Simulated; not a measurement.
Computed results, one entry a study.

**V wire along [111], 7 atoms a period: bands along the axis**

The cell holds 7 atoms: 7 V. Cell: a = 11.028 Å, b = 11.683 Å, c = 2.467 Å, α = 90.0°, β = 90.0°, γ = 90.0°. Vacuum lies along a and b. The structure's axis is c.

| Item | Value |
| --- | --- |
| method | DFT PBE, plane waves, PAW; relaxation of a wire's period; PAW set soft_1 (and 1 further level or step) |
| program | unnamed code |
| settings of one run | cutoff 420 eV, 1×1×31 k-mesh, Fermi-Dirac occupations, smearing width 0.05 eV, PAW set soft 1 |
| cost | 2 runs, 75 s in all on 4 threads of Arm Neoverse V2, shared host (the runs of this entry) |
| notes | This run has no spin polarisation, although V can carry a moment. Values taken over the cell’s volume include its vacuum. |
| cell length, PBE | 2.467 Å |
| ballistic conductance by band crossings, a lower bound, PBE | 7 G₀ |

Under PBE the cell's length is 2.47 Å, and the bands cross the Fermi level 7 times between Γ and Z, which gives a perfect wire at least 7 G₀ (opposite crossings within one step of the path cancel in such a count). No spin was allowed, though thin wires with open d shells can turn magnetic.

[Hosts, paths, dates, database ids (printed as entryN), source tags and the programs' standing remarks are cut or masked in the printed files.]
